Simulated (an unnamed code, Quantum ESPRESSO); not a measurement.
# Sc2CCl2 MXene, 1 layer in an electric field, part 4 of 7

Aim: how Sc2CCl2 MXene, 1 layer screens a field along its normal, and what the field does to its bands.

Quantum ESPRESSO 7.5; plane-wave DFT, PBE, GBRV ultrasoft pseudopotentials; geometry and cross-check by the unnamed code with PAW datasets.

So far. Step 5 (Band structure: no field): Along this path the valence top lies at Γ and the conduction bottom at M. Step 6 (SCF with pw.x: field 0.1 V/Å): The dipole goes from -0.0000 to 0.0389 e Å, 0.3891 e Å per V/Å.

## (7) Electrostatic potential

Contents of f1.pot.in:

```
&inputpp
  prefix = 'f1'
  outdir = './out'
  filplot = 'f1.pot.dat'
  plot_num = 11
/
```

Command:

```sh
> OMP_NUM_THREADS=1 mpirun -n 4 pp.x -in f1.pot.in > f1.pot.out
```

Numbers from this step:

| Property | Result |
| --- | --- |
| slope of the potential above | 0.1000 eV/Å |
| upper vacuum line continued to the top atoms, over the valence top | 5.926 eV |
| slope of the potential below | 0.09999 eV/Å |
| lower vacuum line continued to the bottom atoms, over the valence top | 6.030 eV |

The slope in the vacuum is 0.100 eV/Å for an applied 0.10 V/Å, as it should be.

## (8) SCF with pw.x: field 0.2 V/Å

Contents of f2.in:

```
&control
  prefix = 'f2'
  outdir = './out'
  pseudo_dir = './pseudo'
  calculation = 'scf'
  tprnfor = .true.
  tefield = .true.
  dipfield = .true.
/
&system
  ibrav = 0
  nat = 5
  ntyp = 3
  ecutwfc = 40
  ecutrho = 200
  occupations = 'smearing'
  smearing = 'fd'
  degauss = 0.004
  edir = 3
  emaxpos = 0.97
  eopreg = 0.04
  eamp = 0.00388938
/
&electrons
  conv_thr = 1e-09
  mixing_beta = 0.4
  electron_maxstep = 120
  mixing_mode = 'plain'
  startingpot = 'file'
/
ATOMIC_SPECIES
  Cl  35.4500  cl_pbe_v1.4.uspp.F.UPF
  Sc  44.9559  sc_pbe_v1.uspp.F.UPF
  C   12.0110  c_pbe_v1.2.uspp.F.UPF
CELL_PARAMETERS angstrom
  3.44543660479831 0.00000000000000 0.00000000000000
  -1.72271830239915 2.98383562688414 -0.00000000000000
  0.00000000000000 -0.00000000000000 23.02912625740000
ATOMIC_POSITIONS crystal
  Cl  0.333333333333 0.666666666667 0.374023181471
  Sc  0.666666666667 0.333333333333 0.446591237779
  C   -0.000000000000 0.000000000000 0.499999845465
  Sc  0.333333333333 0.666666666667 0.553408711050
  Cl  0.666666666667 0.333333333333 0.625977024234
K_POINTS automatic
  12 12 1 0 0 0
```

Command:

```sh
> cp -r out/f0.save out/f2.save
> OMP_NUM_THREADS=1 mpirun -n 4 pw.x -nk 4 -in f2.in > f2.out
```

Output:

```text
[banner, memory and clock lines left out]
Program PWSCF v.7.5 starts
[...]
number of electrons       =        40.00
     number of Kohn-Sham states=           24
     kinetic-energy cutoff     =      40.0000  Ry
     charge density cutoff     =     200.0000  Ry
[...]
number of k points=    74  Fermi-Dirac smearing, width (Ry)=  0.0040
[...]
Dense  grid:    76353 G-vectors     FFT dimensions: (  30,  30, 200)
[...]
The initial density is read from file :
[...]
negative rho (up, down):  2.996E-02 0.000E+00
[...]
Starting wfcs are   38 randomized atomic wfcs
[...]
negative rho (up, down):  3.002E-02 0.000E+00
[...]
estimated scf accuracy    <       0.03542782 Ry
[...]
negative rho (up, down):  3.003E-02 0.000E+00
[...]
estimated scf accuracy    <       0.31168267 Ry
[...]
negative rho (up, down):  3.003E-02 0.000E+00
[...]
estimated scf accuracy    <       0.00125452 Ry
[...]
negative rho (up, down):  3.002E-02 0.000E+00
[...]
estimated scf accuracy    <       0.00006680 Ry
[...]
negative rho (up, down):  3.001E-02 0.000E+00
[...]
estimated scf accuracy    <       0.00000539 Ry
[...]
negative rho (up, down):  2.998E-02 0.000E+00
[...]
estimated scf accuracy    <       0.00000155 Ry
[...]
negative rho (up, down):  2.997E-02 0.000E+00
[...]
estimated scf accuracy    <       0.00000032 Ry
[...]
negative rho (up, down):  2.996E-02 0.000E+00
[...]
estimated scf accuracy    <       0.00000004 Ry
[...]
negative rho (up, down):  2.996E-02 0.000E+00
[...]
estimated scf accuracy    <       0.00000008 Ry
[...]
negative rho (up, down):  2.996E-02 0.000E+00
[...]
estimated scf accuracy    <          8.8E-09 Ry
[...]
negative rho (up, down):  2.996E-02 0.000E+00
[...]
estimated scf accuracy    <          2.9E-09 Ry
[...]
negative rho (up, down):  2.996E-02 0.000E+00
[...]
Computed dipole along edir(3) :
        Dipole                0.1471 Ry au,          0.3739 Debye
        Dipole field          0.0012 Ry au,
        E field amplitude [Ha a.u.]:  3.8894E-03
        Potential amp.        0.2283 Ry
        Total length         41.7780 bohr
[...]
the Fermi energy is    -0.3927 ev
!    total energy              =    -267.29461954 Ry
     estimated scf accuracy    <          3.4E-10 Ry
     smearing contrib. (-TS)   =      -0.00000135 Ry
     internal energy E=F+TS    =    -267.29461819 Ry
[...]
one-electron contribution =   -2011.20446508 Ry
     hartree contribution      =    1007.08271072 Ry
     xc contribution           =     -49.31402160 Ry
     ewald contribution        =     786.14213183 Ry
     electric field correction =      -0.00097405 Ry
     convergence has been achieved in  12 iterations
     negative rho (up, down):  2.996E-02 0.000E+00
[...]
Total force =     0.005804     Total SCF correction =     0.000040
[...]
```

Numbers from this step:

```
free energy                          : -3636.7286 eV
Fermi energy                         : -0.3927 eV
dipole along the normal              : 0.07784 e·Å
valence top, on the run's zero       : -0.8450 eV
conduction bottom, on the run's zero : 0.05282 eV
gap by band count                    : 0.8978 eV
```

The dipole goes from -0.0000 to 0.0778 e Å, 0.3893 e Å per V/Å.

## (9) Electrostatic potential

Contents of f2.pot.in:

```
&inputpp
  prefix = 'f2'
  outdir = './out'
  filplot = 'f2.pot.dat'
  plot_num = 11
/
```

Command:

```sh
> OMP_NUM_THREADS=1 mpirun -n 4 pp.x -in f2.pot.in > f2.pot.out
```

This step gave:

| Quantity | Value |
| --- | --- |
| slope of the potential above | 0.2000 eV/Å |
| upper vacuum line continued to the top atoms, over the valence top | 5.874 eV |
| slope of the potential below | 0.2000 eV/Å |
| lower vacuum line continued to the bottom atoms, over the valence top | 6.084 eV |

The slope in the vacuum is 0.200 eV/Å for an applied 0.20 V/Å, as it should be.

## (10) Band structure: field 0.2 V/Å

Contents of f2.bands.in:

```
&control
  prefix = 'f2.bands'
  outdir = './out'
  pseudo_dir = './pseudo'
  calculation = 'bands'
  tefield = .true.
  dipfield = .true.
/
&system
  ibrav = 0
  nat = 5
  ntyp = 3
  ecutwfc = 40
  ecutrho = 200
  occupations = 'smearing'
  smearing = 'fd'
  degauss = 0.004
  edir = 3
  emaxpos = 0.97
  eopreg = 0.04
  eamp = 0.00388938
  nbnd = 26
/
&electrons
  conv_thr = 1e-07
  mixing_beta = 0.4
  electron_maxstep = 120
  mixing_mode = 'local-TF'
/
ATOMIC_SPECIES
  Cl  35.4500  cl_pbe_v1.4.uspp.F.UPF
  Sc  44.9559  sc_pbe_v1.uspp.F.UPF
  C   12.0110  c_pbe_v1.2.uspp.F.UPF
CELL_PARAMETERS angstrom
  3.44543660479831 0.00000000000000 0.00000000000000
  -1.72271830239915 2.98383562688414 -0.00000000000000
  0.00000000000000 -0.00000000000000 23.02912625740000
ATOMIC_POSITIONS crystal
  Cl  0.333333333333 0.666666666667 0.374023181471
  Sc  0.666666666667 0.333333333333 0.446591237779
  C   -0.000000000000 0.000000000000 0.499999845465
  Sc  0.333333333333 0.666666666667 0.553408711050
  Cl  0.666666666667 0.333333333333 0.625977024234
K_POINTS crystal_b
4
  0.0000000000 0.0000000000 0.0000000000 14
  0.5000000000 0.0000000000 0.0000000000 14
  0.3333333333 0.3333333333 0.0000000000 14
  0.0000000000 0.0000000000 0.0000000000 1
```

Command:

```sh
> cp -r out/f2.save out/f2.bands.save
> cp out/f2.xml out/f2.bands.xml
> OMP_NUM_THREADS=1 mpirun -n 4 pw.x -nk 4 -in f2.bands.in > f2.bands.out
```

Output:

```text
[banner, memory and clock lines left out]
Program PWSCF v.7.5 starts
[citation notice left out]

[...]
bravais-lattice index     =            0
     lattice parameter (alat)  =       6.5109  a.u.
     unit-cell volume          =    1597.6926 (a.u.)^3
     number of atoms/cell      =            5
     number of atomic types    =            3
     number of electrons       =        40.00
     number of Kohn-Sham states=           26
     kinetic-energy cutoff     =      40.0000  Ry
     charge density cutoff     =     200.0000  Ry
     Exchange-correlation= SLA  PW   PBE  PBE
                           (   1   4   3   4   0   0   0)

[...]
PseudoPot. # 1 for Cl read from file:
     ./pseudo/cl_pbe_v1.4.uspp.F.UPF
     Pseudo is Ultrasoft + core correction, Zval =  7.0
     Generated by new atomic code, or converted to UPF format
     Using radial grid of  909 points,  6 beta functions with:
                l(1) =   0
                l(2) =   0
                l(3) =   1
                l(4) =   1
                l(5) =   2
                l(6) =   2
     Q(r) pseudized with  8 coefficients,  rinner =    1.300   1.300   1.300
                                                       1.300   1.300

     PseudoPot. # 2 for Sc read from file:
     ./pseudo/sc_pbe_v1.uspp.F.UPF
     Pseudo is Ultrasoft + core correction, Zval = 11.0
     Generated by new atomic code, or converted to UPF format
     Using radial grid of  849 points,  6 beta functions with:
                l(1) =   0
                l(2) =   0
                l(3) =   1
                l(4) =   1
                l(5) =   2
                l(6) =   2
     Q(r) pseudized with  6 coefficients,  rinner =    1.200   1.200   1.200
                                                       1.200   1.200

     PseudoPot. # 3 for C  read from file:
     ./pseudo/c_pbe_v1.2.uspp.F.UPF
     Pseudo is Ultrasoft + core correction, Zval =  4.0
     Generated by new atomic code, or converted to UPF format
     Using radial grid of  721 points,  4 beta functions with:
                l(1) =   0
                l(2) =   0
                l(3) =   1
                l(4) =   1
     Q(r) pseudized with  8 coefficients,  rinner =    1.100   1.100   1.100

     atomic species   valence    mass     pseudopotential
     Cl                7.00    35.45000     Cl( 1.00)
     Sc               11.00    44.95590     Sc( 1.00)
     C                 4.00    12.01100     C ( 1.00)

     No symmetry found

[...]
number of k points=    43  Fermi-Dirac smearing, width (Ry)=  0.0040
[...]
Dense  grid:    76353 G-vectors     FFT dimensions: (  30,  30, 200)

     Smooth grid:    54481 G-vectors     FFT dimensions: (  27,  27, 180)

     Check: negative core charge=   -0.000002

     The potential is recalculated from file :
     ./out/f2.bands.save/charge-density

     negative rho (up, down):  2.996E-02 0.000E+00

     Adding external electric field

     Computed dipole along edir(3) :
        Dipole                0.1471 Ry au,          0.3739 Debye
        Dipole field          0.0012 Ry au,

        E field amplitude [Ha a.u.]:  3.8894E-03
        Potential amp.        0.2283 Ry
        Total length         41.7780 bohr

     Starting wfcs are   38 randomized atomic wfcs

     Band Structure Calculation
     Davidson diagonalization with overlap

     ethr =  2.50E-10,  avg # of iterations = 59.0

     End of band structure calculation

          k = 0.0000 0.0000 0.0000 (  6891 PWs)   bands (ev):

   -49.2805 -49.2292 -28.0722 -27.8111 -27.8109 -27.8109 -27.7624 -27.7624
   -16.3577 -16.2122  -9.6024  -5.3561  -4.4730  -3.2966  -3.2966  -3.0826
    -3.0826  -1.7279  -0.8451  -0.8451   1.6284   1.6284   1.9193   2.9903
     2.9903   3.0816

          k = 0.0357 0.0206 0.0000 (  6901 PWs)   bands (ev):

   -49.2801 -49.2290 -28.0711 -27.8228 -27.8119 -27.8023 -27.7649 -27.7627
   -16.3512 -16.2059  -9.5925  -5.3424  -4.4821  -3.3196  -3.3003  -3.1290
    -3.0895  -1.7182  -0.8913  -0.8564   1.6079   1.6497   1.9290   2.9696
     2.9955   3.0723

[...]
```

Read from the output:

* valence top, on the run's zero: -0.8451 eV
* conduction bottom, on the run's zero: 0.05285 eV
* gap by band count: 0.8979 eV

Band numbers count within the set of bands kept for display. Electronic bands along the path, in eV, zero at the highest filled level of the SCF mesh; v1 is the highest filled band, c1 the lowest empty one:

```tsv
point	v4	v3	v2	v1	c1	c2	c3	c4
Γ	-2.24	-0.88	0.00	0.00	2.47	2.47	2.76	3.84
halfway	-2.50	-1.08	-0.76	-0.25	1.58	3.26	3.26	3.86
M	-2.75	-1.79	-0.65	-0.28	0.90	3.83	4.18	4.42
halfway	-3.25	-1.71	-0.90	-0.59	1.78	3.71	3.96	4.06
K	-3.36	-1.47	-1.47	-0.53	2.97	3.26	3.27	4.30
halfway	-2.72	-1.18	-0.76	-0.53	2.09	2.49	3.76	3.98
Γ	-2.24	-0.88	0.00	0.00	2.47	2.47	2.76	3.84
```

Upper empty bands that drop with the field can be states of the vacuum, held by the sawtooth; they depend on the cell's width.

Along this path the valence top lies at Γ and the conduction bottom at M.

## (11) Ground state: field 0.4 V/Å

f3.in, as its differences from the input of step 8:

```diff
@@ -1,3 +1,3 @@
 &control
-  prefix = 'f2'
+  prefix = 'f3'
   outdir = './out'
@@ -21,3 +21,3 @@
   eopreg = 0.04
-  eamp = 0.00388938
+  eamp = 0.00777876
 /
```

Command:

```sh
> cp -r out/f0.save out/f3.save
> OMP_NUM_THREADS=1 mpirun -n 4 pw.x -nk 4 -in f3.in > f3.out
```

Output:

```text
[banner, memory and clock lines left out]
Program PWSCF v.7.5 starts
[...]
number of electrons       =        40.00
     number of Kohn-Sham states=           24
     kinetic-energy cutoff     =      40.0000  Ry
     charge density cutoff     =     200.0000  Ry
[...]
number of k points=    74  Fermi-Dirac smearing, width (Ry)=  0.0040
[...]
Dense  grid:    76353 G-vectors     FFT dimensions: (  30,  30, 200)
[...]
The initial density is read from file :
[...]
negative rho (up, down):  2.996E-02 0.000E+00
[...]
Starting wfcs are   38 randomized atomic wfcs
[...]
negative rho (up, down):  3.000E-02 0.000E+00
[...]
estimated scf accuracy    <       0.14560979 Ry
[...]
negative rho (up, down):  3.000E-02 0.000E+00
[...]
estimated scf accuracy    <       1.38796726 Ry
[...]
negative rho (up, down):  3.000E-02 0.000E+00
[...]
estimated scf accuracy    <       0.01197649 Ry
[...]
negative rho (up, down):  3.002E-02 0.000E+00
[...]
estimated scf accuracy    <       0.00162097 Ry
[...]
negative rho (up, down):  3.002E-02 0.000E+00
[...]
estimated scf accuracy    <       0.00007060 Ry
[...]
negative rho (up, down):  3.000E-02 0.000E+00
[...]
estimated scf accuracy    <       0.00000591 Ry
[...]
negative rho (up, down):  2.998E-02 0.000E+00
[...]
estimated scf accuracy    <       0.00000089 Ry
[...]
negative rho (up, down):  2.997E-02 0.000E+00
[...]
estimated scf accuracy    <       0.00000131 Ry
[...]
negative rho (up, down):  2.996E-02 0.000E+00
[...]
estimated scf accuracy    <       0.00000011 Ry
[...]
negative rho (up, down):  2.996E-02 0.000E+00
[...]
estimated scf accuracy    <          6.6E-09 Ry
[...]
negative rho (up, down):  2.995E-02 0.000E+00
[...]
Computed dipole along edir(3) :
        Dipole                0.2943 Ry au,          0.7481 Debye
        Dipole field          0.0023 Ry au,
        E field amplitude [Ha a.u.]:  7.7788E-03
        Potential amp.        0.4565 Ry
        Total length         41.7780 bohr
[...]
the Fermi energy is    -0.3628 ev
!    total energy              =    -267.29633618 Ry
     estimated scf accuracy    <          5.6E-10 Ry
     smearing contrib. (-TS)   =      -0.00000136 Ry
     internal energy E=F+TS    =    -267.29633483 Ry
[...]
one-electron contribution =   -2011.19591776 Ry
     hartree contribution      =    1007.07510282 Ry
     xc contribution           =     -49.31375411 Ry
     ewald contribution        =     786.14213183 Ry
     electric field correction =      -0.00389761 Ry
     convergence has been achieved in  11 iterations
     negative rho (up, down):  2.995E-02 0.000E+00
[...]
Total force =     0.011612     Total SCF correction =     0.000076
[...]
```

Numbers from this step:

```
free energy                          : -3636.7519 eV
Fermi energy                         : -0.3628 eV
dipole along the normal              : 0.1558 e·Å
valence top, on the run's zero       : -0.8148 eV
conduction bottom, on the run's zero : 0.08263 eV
gap by band count                    : 0.8975 eV
```

The dipole goes from -0.0000 to 0.1558 e Å, 0.3894 e Å per V/Å.

## (12) Potential by pp.x

Contents of f3.pot.in:

```
&inputpp
  prefix = 'f3'
  outdir = './out'
  filplot = 'f3.pot.dat'
  plot_num = 11
/
```

Command:

```sh
> OMP_NUM_THREADS=1 mpirun -n 4 pp.x -in f3.pot.in > f3.pot.out
```

This step gave:

| Item | Value |
| --- | --- |
| slope of the potential above | 0.4000 eV/Å |
| upper vacuum line continued to the top atoms, over the valence top | 5.773 eV |
| slope of the potential below | 0.4000 eV/Å |
| lower vacuum line continued to the bottom atoms, over the valence top | 6.193 eV |

The slope in the vacuum is 0.400 eV/Å for an applied 0.40 V/Å, as it should be.

Each curve counts from the valence top of its own run.

The potential energy (potential at 0 V/Å) oscillates, so the rows of the table below give means over windows of 1.73 Å about each position, cut where the curve ends. Its maxima inside the range that stand out by 2 % of the span (Å: eV): 9.3: -2.34, 11.1: -3.98, 12.0: -3.98, 13.7: -2.34. Its minima: 8.6: -12.3, 10.2: -10.2, 11.5: -5.84, 12.8: -10.2, 14.4: -12.3.

The runs together. Table of potential energy by z; means over each step:

```tsv
z (Å)	potential at 0 V/Å (eV)	potential at 0.1 V/Å (eV)	potential at 0.2 V/Å (eV)	potential at 0.4 V/Å (eV)
0.86	5.98	5.28	4.59	3.20
2.59	5.98	5.43	4.88	3.79
4.32	5.98	5.60	5.23	4.48
6.05	5.95	5.75	5.55	5.14
7.78	0.197	0.131	0.0665	-0.0631
9.51	-6.83	-6.85	-6.87	-6.92
11.24	-5.54	-5.54	-5.54	-5.54
12.97	-6.51	-6.50	-6.48	-6.46
14.70	-4.13	-4.08	-4.04	-3.95
16.43	5.83	5.98	6.14	6.45
18.16	5.98	6.30	6.62	7.27
19.89	5.98	6.47	6.97	7.96
21.62	5.98	6.63	7.29	8.60
```

(Continued in part 5 of 7.)

[Logs are printed without paths, hosts, clocks, repeated set-up lines and the standing remarks that a program may print on its own settings, such as how far it seeks lower states.]

[Hosts, paths, dates, database ids (printed as entryN), source tags and the programs' standing remarks are cut or masked in the printed files.]

[Maps of the electrostatic potential energy from the unnamed code leave out the sawtooth potential of an applied field or a dipole correction, so their vacuum need not be flat; planar profiles and work functions include it.]
